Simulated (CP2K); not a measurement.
Consider 1,3-dithiolane at its PBE geometry (Å).

```xyz
11

C    -0.6665    0.9984   -0.1947
C    -1.1352   -0.4148    0.1252
S     0.2102   -1.2362    1.0347
C     1.5814   -0.5116    0.0612
S     0.9649    0.8556   -0.9893
H    -0.6056    1.6103    0.7147
H    -1.3259    1.4966   -0.9201
H    -2.0108   -0.4175    0.7906
H    -1.3803   -0.9670   -0.7916
H     2.3364   -0.1539    0.7722
H     2.0315   -1.2598   -0.6030
```

Method: CP2K XAS_TDP, all-electron GAPW, PBEh(45%), aug-cc-pVDZ, TDA, GW2X-corrected core level, ZORA, spin–orbit coupling.

Q: Predict the bright core excitations at the S L₂,₃ edge.

Leading lines: S3 167.73 eV. The leading line of an atom is its first one with 35 % of the strongest within 2.5 eV of its lowest line over the strength cut. Core ionisation energies at this level: S3 170.44/170.54/171.59 eV; the 2p½ level lies 1.11 eV above the 2p3/2 pair.

The first six lines of each atom computed with a strength over 0.0003:

| atom | energy (eV) | states | strength, one atom | above the computed threshold |
| --- | --- | --- | --- | --- |
| S3 (bonded to 2 C), 2 alike | 166.40 | 1 | 0.0014 |  |
|  | 166.66 | 1 | 0.0013 |  |
|  | 167.47 | 1 | 0.0011 |  |
|  | 167.73 | 1 | 0.0027 |  |
|  | 167.90 | 1 | 0.0007 |  |
|  | 167.91 | 1 | 0.0006 |  |

Lines are vertical, at one geometry, with no vibrational structure. GW2X ionisation energies and lines can be off by 1 to 2 eV either way, and a good line position may hide errors that cancel. Rydberg lines, and the discretised continuum above threshold, depend on the basis and the box.

Cost of the run (CP2K, core-level spectrum, PBEh(45%), all-electron, C3H6S2, 11 atoms, basis aug-cc-pVDZ): 35 s of wall time on 2 threads of Intel Xeon Platinum 8375C at 2.90GHz (Ice Lake), shared host.

[Banner, clock and machine lines of the logs are left out without a mark of their own.]

[Logs are printed without paths, hosts, clocks, repeated set-up lines and the standing remarks that a program may print on its own settings, such as how far it seeks lower states.]

[Hosts, paths, dates, database ids (printed as entryN), source tags and the programs' standing remarks are cut or masked in the printed files.]
